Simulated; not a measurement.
# B on Ag(100): change of the work function, part 4 of 5

Wanted: Δφ(θ) for B/Ag(100), starting from the hollow site.

Plane-wave DFT, PBE, built-in PAW.

So far, work function, upper face (eV): step 2 (the clean slab) 4.20; step 3 (17 atoms, coverage 0.25 ML, cell 2x2) 4.74; step 4 (18 atoms, coverage 0.5 ML, cell 2x2) 5.00; step 5 (5 atoms, coverage 1 ML, cell 1x1) 4.46.

### Step 7. The slab at 0.25 ML, atoms frozen

This step: plane-wave DFT, PBE, built-in PAW.

System of this step: Ag16B (B/Ag(100)). The cell holds 17 atoms: 16 Ag and 1 B. Its edges and angles: a = 5.784 Å, b = 5.784 Å, c = 25.264 Å, α = 90.0°, β = 90.0°, γ = 90.0°. Vacuum lies along c.

To see where the charge goes, the covered slab, the bare substrate and the adsorbate layer are each run at the same frozen positions and on the same grid.

Input file input.yaml:

```yaml
crystal:
  lattice:
    - [5.7841334702, 0.0, 0.0]
    - [0.0, 5.7841334702, 0.0]
    - [0.0, 0.0, 25.2641139449]
  atoms:
    - { symbol: Ag, position: [0.25, 0.25, 0.3562365187] }
    - { symbol: Ag, position: [0.0, 0.0, 0.4371813721] }
    - { symbol: Ag, position: [0.25, 0.25, 0.5207986764] }
    - { symbol: Ag, position: [-0.0105000257, -0.0105000257, 0.6068946405] }
    - { symbol: Ag, position: [0.25, 0.75, 0.3562365187] }
    - { symbol: Ag, position: [0.0, 0.5, 0.4371813721] }
    - { symbol: Ag, position: [0.25, 0.75, 0.5207349634] }
    - { symbol: Ag, position: [-0.0105000257, 0.5105000257, 0.6068946405] }
    - { symbol: Ag, position: [0.75, 0.25, 0.3562365187] }
    - { symbol: Ag, position: [0.5, 0.0, 0.4371813721] }
    - { symbol: Ag, position: [0.75, 0.25, 0.5207349634] }
    - { symbol: Ag, position: [0.5105000257, -0.0105000257, 0.6068946405] }
    - { symbol: Ag, position: [0.75, 0.75, 0.3562365187] }
    - { symbol: Ag, position: [0.5, 0.5, 0.4371813721] }
    - { symbol: Ag, position: [0.75, 0.75, 0.5219656996] }
    - { symbol: Ag, position: [0.5105000257, 0.5105000257, 0.6068946405] }
    - { symbol: B, position: [0.25, 0.25, 0.6138420535] }
kpoints:
  mp_grid: { grid: [5, 5, 1] }
hamiltonian:
  xc: pbe
scf:
  occupations: { method: fermi_dirac, width: 0.1 }
  convergence: { dr2_threshold: 1.0e-08 }
efield:
  axis: 3
  dipole_correction: true
  ramp_position: 0.97
  ramp_width: 0.06
output:
  write_potential: true
  write_density: true
  volumetric_format: npy
```

The run is started by

```
dft run input.yaml --threads 4 --pin off --max-ram 12288MiB --backend cpu --events-out ev --progress --plain --runs-dir out
```

Numbers of over 12 decimals in the logs are rounded to 6 here.

The program printed:

```text
[...]
Crystal: 17 atoms, lattice volume = 845.241 Å³
Basis set: ecut = 420 eV, 16601 PW (Γ)
Bands: 185, of which v1, the nominal top of the filled ones, is band 154 counted from 1 (153 counted from 0)
Symmetry: 8 space group operations
[...]
k-points: 6 of 25
[...]
SCF iter   1: F=—  HF=-121599.372758 eV  |F-HF|=—  |Δ(HF+E_count)|=         —  Δρ=1.91e-3  dr2=4.54e-1  ethr=1.77e-3  p=-0.138 e·Å  D=-2.95e-2 V/Å  ΔV_dip=0.74 eV  dr2_dipole=1.99e-1  V_vac-E_F(+/−)=4.83/4.09 eV  ⟨swp⟩=7.5  Hψ=4543  notcnv=0  defer=67
[...]
SCF iter   9: F=-121599.372971 eV  HF=-121599.372971 eV  |F-HF|=6.98e-10  |Δ(HF+E_count)|=   5.30e-9  Δρ=6.03e-7  dr2=4.70e-9  ethr=3.26e-12  p=-0.088 e·Å  D=-1.89e-2 V/Å  ΔV_dip=0.48 eV  dr2_dipole=1.72e-10  V_vac-E_F(+/−)=4.73/4.26 eV  ⟨swp⟩=20.0  Hψ=4858  notcnv=0
SCF 1 converged in 9 iterations: F = -121599.372971 eV  dr2 = 4.70e-9
[...]
SCF converged after 9 iterations
Free energy (F): -121599.372971 eV
[...]
Internal energy: -121599.161537 eV  (E = F + TS)
E sigma→0 (E₀):  -121599.267254 eV
Entropy (-TS):   -0.211435 eV (-12.437 meV/atom)
Fermi energy:    2.708483 eV
Dipole field:    D = -0.018930 V/Å  (p = -0.088424 e·Å, saw-weighted, corrected)
Work function:   Φ+ = 4.7346 eV   Φ− = 4.2564 eV
[...]
--- Band table (eV; the first three rows and the last of 6) ---
  k-point 0: bands = [... 150 lower, 1.8784, 2.3050, 2.3092, 2.8236, 2.8236, 2.8625, 3.4490, 3.5191, ... 27 higher]
  k-point 1: bands = [... 150 lower, 2.0870, 2.1993, 2.5753, 2.6657, 3.0878, 3.6517, 3.7052, 3.7889, ... 27 higher]
  k-point 2: bands = [... 150 lower, 2.2772, 2.4413, 2.7862, 3.1784, 3.4005, 3.4014, 3.9578, 3.9797, ... 27 higher]
  k-point 5: bands = [... 150 lower, 0.6825, 1.4913, 1.6044, 2.4441, 2.5576, 3.3357, 3.5927, 4.5720, ... 27 higher]
```

Elapsed: 35 s, on 4 threads of Arm Neoverse V2, shared host; peak memory 3.2 GiB.

In the SCF lines HF is the Harris–Foulkes energy and dr2 the Hartree energy of the density residual, in eV; the loop may stop once dr2 is under the threshold and the program's other checks hold. Hψ counts applications of the Hamiltonian.

This step gave:

* energy at zero smearing: -121599.2673 eV
* work function, upper face: 4.735 eV
* work function, lower face: 4.256 eV
* dipole along the normal: -0.08842 e·Å
* step between the vacuum levels: 0.4783 eV

The work function of the upper face is 4.73 eV.

### Step 8. The substrate of the 0.25 ML cell alone

System of this step: B/Ag(100), substrate alone, atoms held. The cell holds 16 atoms: 16 Ag. Its edges and angles: a = 5.784 Å, b = 5.784 Å, c = 25.264 Å, α = 90.0°, β = 90.0°, γ = 90.0°. Vacuum lies along c.

The second part, atoms unmoved.

input.yaml: that of step 7 with these lines changed.

```diff
@@ -22,3 +22,2 @@
     - { symbol: Ag, position: [0.5105000257, 0.5105000257, 0.6068946405] }
-    - { symbol: B, position: [0.25, 0.25, 0.6138420535] }
 kpoints:
```

The program printed:

```text
[...]
Crystal: 16 atoms, lattice volume = 845.241 Å³
Basis set: ecut = 420 eV, 16601 PW (Γ)
Bands: 183, of which v1, the nominal top of the filled ones, is band 152 counted from 1 (151 counted from 0)
Symmetry: 8 space group operations
[...]
k-points: 6 of 25
[...]
SCF iter   1: F=—  HF=-121445.278770 eV  |F-HF|=—  |Δ(HF+E_count)|=         —  Δρ=9.69e-4  dr2=3.52e-2  ethr=1.77e-3  p=-0.010 e·Å  D=-2.12e-3 V/Å  ΔV_dip=0.05 eV  dr2_dipole=5.46e-3  V_vac-E_F(+/−)=4.18/4.13 eV  ⟨swp⟩=6.8  Hψ=4425  notcnv=0  defer=45
[...]
SCF iter   8: F=-121445.295125 eV  HF=-121445.295125 eV  |F-HF|=3.20e-10  |Δ(HF+E_count)|=   6.39e-8  Δρ=7.70e-7  dr2=6.28e-9  ethr=3.29e-12  p=-0.007 e·Å  D=-1.56e-3 V/Å  ΔV_dip=0.04 eV  dr2_dipole=2.48e-10  V_vac-E_F(+/−)=4.25/4.21 eV  ⟨swp⟩=17.2  Hψ=4741  notcnv=0
SCF 1 converged in 8 iterations: F = -121445.295125 eV  dr2 = 6.28e-9
[...]
SCF converged after 8 iterations
Free energy (F): -121445.295125 eV
[...]
Internal energy: -121445.157423 eV  (E = F + TS)
E sigma→0 (E₀):  -121445.226274 eV
Entropy (-TS):   -0.137703 eV (-8.606 meV/atom)
Fermi energy:    2.780340 eV
Dipole field:    D = -0.001550 V/Å  (p = -0.007240 e·Å, saw-weighted, corrected)
Work function:   Φ+ = 4.2481 eV   Φ− = 4.2089 eV
[...]
--- Band table (eV; the first three rows and the last of 6) ---
  k-point 0: bands = [... 148 lower, 2.3584, 2.3903, 2.3903, 2.4432, 2.9064, 2.9064, 2.9821, 2.9946, ... 27 higher]
  k-point 1: bands = [... 148 lower, 1.1865, 2.6015, 2.6283, 2.7271, 3.0242, 3.2733, 3.3302, 4.3144, ... 27 higher]
  k-point 2: bands = [... 148 lower, 1.0940, 1.9604, 3.1758, 3.1865, 3.4519, 3.9251, 3.9381, 4.1760, ... 27 higher]
  k-point 5: bands = [... 148 lower, 0.6222, 1.0783, 1.0807, 2.0087, 2.0302, 2.9368, 2.9401, 3.9282, ... 27 higher]
```

The job ended after 31 s (4 threads; peak memory 3.1 GiB; 2.1 min of CPU time).

Numbers from this step:

| Item | Value |
| --- | --- |
| energy at zero smearing | -121445.2263 eV |
| work function, upper face | 4.248 eV |
| work function, lower face | 4.209 eV |
| dipole along the normal | -0.007240 e·Å |
| step between the vacuum levels | 0.03916 eV |

The work function of the upper face is 4.25 eV.

### Step 9. The adsorbate layer of the 0.25 ML cell alone

System of this step: B/Ag(100), adsorbate layer alone, atoms held. The cell holds 1 atom: 1 B. Cell: a = 5.784 Å, b = 5.784 Å, c = 25.264 Å, α = 90.0°, β = 90.0°, γ = 90.0°. Vacuum lies along c.

The third part; a free layer of atoms may carry a moment, so spin is on.

input.yaml, the sections that differ from step 8:

```yaml
crystal:
  lattice:
    - [5.7841334702, 0.0, 0.0]
    - [0.0, 5.7841334702, 0.0]
    - [0.0, 0.0, 25.2641139449]
  atoms:
    - { symbol: B, position: [0.25, 0.25, 0.6138420535], spin: 1.0 }
magnetization:
  spin_polarized: true
# kpoints, hamiltonian, scf, efield, output: as in step 8
```

The program printed:

```text
[...]
Crystal: 1 atoms, lattice volume = 845.241 Å³
Basis set: ecut = 420 eV, 16601 PW (Γ)
Bands: 6, of which v1, the nominal top of the filled ones, is band 2 counted from 1 (1 counted from 0)
Symmetry: 8 space group operations
k-points: 6 of 25
[...]
Starting moments: Σ|m| = 1 μB on 1 of 1 site
[...]
SCF iter   6: F=—  HF=-149.689555 eV  |F-HF|=—  |Δ(HF+E_count)|=   5.00e-4  Δρ=1.63e-4 (↑1.63e-4 ↓1.00e-4)  dr2=6.06e-5  dr2_m=1.24e-4  M=1.000 μB ∫|m|=1.000 μB  β_m=1.20  ethr=1.20e-6  p=-0.000 e·Å  D=-1.04e-7 V/Å  ΔV_dip=0.00 eV  dr2_dipole=2.43e-14  V_vac-E_F(+/−)=4.12/4.12 eV  ⟨swp⟩=2.4  Hψ=98  notcnv=0
[...]
spin-set hold released at iteration 6 (site moments contracting): the magnetisation degrees of freedom join the quasi-Newton model from the next iteration; the mixer history was flushed
SCF iter   7: F=—  HF=-149.690362 eV  |F-HF|=—  |Δ(HF+E_count)|=   8.07e-4  Δρ=3.42e-4 (↑3.42e-4 ↓3.31e-5)  dr2=9.48e-4  dr2_m=1.87e-4  M=1.000 μB ∫|m|=1.000 μB  β_m=1.20  ethr=1.20e-6  p=-0.000 e·Å  D=-7.38e-8 V/Å  ΔV_dip=0.00 eV  dr2_dipole=2.07e-14  V_vac-E_F(+/−)=4.12/4.12 eV  ⟨swp⟩=3.0  Hψ=114  notcnv=0
density mixer auto → broyden: no gap read (density of states about μ 2.35 of a free-electron gas's, 8 screened modes)
SCF iter   8: F=—  HF=-149.688523 eV  |F-HF|=—  |Δ(HF+E_count)|=   1.84e-3  Δρ=7.53e-4 (↑7.53e-4 ↓2.84e-4)  dr2=5.21e-3  dr2_m=1.03e-3  M=1.000 μB ∫|m|=1.000 μB  β_m=1.20  ethr=1.20e-6  p=-0.000 e·Å  D=-1.20e-8 V/Å  ΔV_dip=0.00 eV  dr2_dipole=6.83e-15  V_vac-E_F(+/−)=4.11/4.11 eV  ⟨swp⟩=4.0  Hψ=267  notcnv=0  κ⁻¹=1.0e0(r=1)
[...]
SCF iter  23: F=-149.700322 eV  HF=-149.700323 eV  |F-HF|=1.20e-8  |Δ(HF+E_count)|=   5.38e-8  Δρ=4.81e-7 (↑4.81e-7 ↓1.68e-7)  dr2=1.88e-9  dr2_m=3.89e-10  M=0.999 μB ∫|m|=1.000 μB  ethr=2.68e-10  p=0.000 e·Å  D=7.15e-8 V/Å  ΔV_dip=-0.00 eV  dr2_dipole=1.06e-17  V_vac-E_F(+/−)=4.01/4.01 eV  ⟨swp⟩=4.8  Hψ=342  notcnv=0
SCF 1 converged in 23 iterations: F = -149.700322 eV  dr2 = 1.88e-9
[...]
at 6 of the mixer's solves, the last at iteration 14, it left a direction of its history that read negative out of its fit and stepped the other way along it
[...]
this state was not tested for a lower state beside it, because the mixer in use, unlike msr1, does not test its closes by its own steps (another_mixer; see scf.mixing.algorithm and scf.lower_state_search)
SCF converged after 23 iterations
Magnetization: 0.9988 μB (1.9994 up, 1.0006 down)
Absolute magnetization: 1.0002 μB (∫|ρ↑−ρ↓|, with the PAW one-centre terms)
[...]
Per-site moments (μB) at R_I (Å): [(0.962579, 2.385955)]
Free energy (F): -149.700322 eV
[...]
Internal energy: -149.562632 eV  (E = F + TS)
E sigma→0 (E₀):  -149.631477 eV
Entropy (-TS):   -0.137690 eV (-137.690 meV/atom)
Fermi energy:    -3.879651 eV
Dipole field:    D = 0.000000 V/Å  (p = 0.000000 e·Å, saw-weighted, corrected)
Work function:   Φ+ = 4.0150 eV   Φ− = 4.0150 eV
[...]
--- Band table (eV; the first three rows and the last of 12) ---
[...]
```

Elapsed: 4.2 s, on 4 threads; peak memory 0.8 GiB.

This step gave:

- energy at zero smearing: -149.6315 eV
- total moment: 0.9988 μB
- site moments: 0.9626 μB
- work function, upper face: 4.015 eV
- dipole along the normal: 3.44e-7 e·Å

Site moment by atom:

```tsv
atom	site moment (μB)
B1	0.963
```

The free layer carries a moment of 1.0 μB a cell.

### Step 10. Where the charge went at 0.25 ML

This step: plane-wave DFT, PBE, built-in PAW; density difference on adsorption.

The densities of the parts are taken from that of the whole and averaged over planes; the first moment of what is left gives the step in the potential.

Numbers from this step:

- largest charge moved: -0.002921 e/Å²
- potential step from the moved charge: 0.4387 eV

The electron density difference oscillates, so the rows of the table below give means over windows of 1.54 Å about each position, cut where the curve ends. Its maxima inside the range that stand out by 2 % of the span (Å: e/Å³): 10.5: 7.8e-5, 11.8: 4.3e-4, 12.8: -2.1e-5, 13.3: 1.6e-4, 14.5: 0.00239, 16.1: 0.00337. Its minima: 10.0: -2.0e-4, 10.9: -2.2e-4, 12.5: -5.5e-4, 13.1: -2.5e-4, 13.8: -0.00126, 15.3: -0.00735.

Planar mean, whole system less its parts. The electron density difference by z; means over each step:

```tsv
z (Å)	electron density difference (e/Å³)
2.31	-4.1e-8
3.85	-7.9e-7
5.39	-8.2e-6
6.93	3.4e-6
8.47	4.2e-5
10.01	-3.9e-5
11.55	9.0e-5
13.09	-3.7e-4
14.63	-7.7e-4
16.17	9.6e-4
17.71	1.1e-4
19.25	-1.5e-5
20.79	-9.2e-7
22.33	-3.8e-8
```

Planar mean, whole system less its parts. Table of electrons moved below z by z:

```tsv
z (Å)	electrons moved below z (e/Å²)
3	-6.3e-8
4	-4.7e-7
5	-2.8e-6
6	-1.2e-5
7	-3.0e-5
8	3.7e-5
9	6.1e-5
10	1.5e-5
11	-5.3e-5
12	1.7e-4
13	-5.9e-5
14	-4.4e-4
15	4.3e-4
16	-0.00227
17	-3.5e-5
18	4.4e-5
19	8.9e-6
20	1.3e-6
21	1.3e-7
```

### Step 11. Varying the input

This step: plane-wave DFT, PBE, built-in PAW.

System of this step: Ag4B (B/Ag(100)). The cell holds 5 atoms: 4 Ag and 1 B. Its edges and angles: a = 2.892 Å, b = 2.892 Å, c = 25.264 Å, α = 90.0°, β = 90.0°, γ = 90.0°. Vacuum lies along c.

An input spoilt on purpose, to show how the run answers: it repeats the earlier run at 1 ML with scf.occupations from method: fermi_dirac, width: 0.1 to method: fixed, and scf.max_iter set to 80.

Input file input.yaml:

```yaml
crystal:
  lattice:
    - [2.8920667351, 0.0, 0.0]
    - [0.0, 2.8920667351, 0.0]
    - [0.0, 0.0, 25.2641139449]
  atoms:
    - { symbol: Ag, position: [0.5, 0.5, 0.3562365187] }
    - { symbol: Ag, position: [0.0, 0.0, 0.4371813721] }
    - { symbol: Ag, position: [0.5, 0.5, 0.5208653162] }
    - { symbol: Ag, position: [0.0, 0.0, 0.60297162] }
    - { symbol: B, position: [0.5, 0.5, 0.6437634813] }
kpoints:
  mp_grid: { grid: [10, 10, 1] }
hamiltonian:
  xc: pbe
scf:
  occupations: { method: fixed }
  convergence: { dr2_threshold: 1.0e-08 }
  max_iter: 80
efield:
  axis: 3
  dipole_correction: true
  ramp_position: 0.97
  ramp_width: 0.06
relax:
  f_tol: 0.02
  max_steps: 60
  constraints: [{ sites: [0, 1] }]
output:
  bader: true
  write_potential: true
  write_density: true
  volumetric_format: npy
```

The program printed:

```text
Error: inconsistent input (scf.occupations.method, magnetization): a σ = 0 step fill (method: fixed, or a smearing width below the step floor) cannot realise an odd electron count (79) without a locked total moment — the per-k integer fill puts the same N_el/2 bands in each spin channel; set magnetization.spin_polarized: true with magnetization.spin_locking.lock_magnetization: hard and an odd magnetization.initial_magnetization (the unpaired electron then fills one channel), or use a smearing method with a finite width, such as fermi_dirac
```

The job ended after 0.04 s (4 threads; peak memory 0.068 GiB).

The input was rejected at the start.

The program's message: “Error: inconsistent input (scf.occupations.method, magnetization): a σ = 0 step fill (method: fixed, or a smearing width below the step floor) cannot realise an odd electron count (79) without a locke …”

The fault put into the input: fixed occupations, which need whole filled bands.

(Part 4 of 5 ends here.)

[Logs are printed without paths, hosts, clocks, repeated set-up lines and the standing remarks that a program may print on its own settings, such as how far it seeks lower states.]

[Hosts, paths, dates, database ids (printed as entryN), source tags and the programs' standing remarks are cut or masked in the printed files.]

[Maps of the electrostatic potential energy from the program leave out the sawtooth potential of an applied field or a dipole correction, so their vacuum need not be flat; planar profiles and work functions include it.]
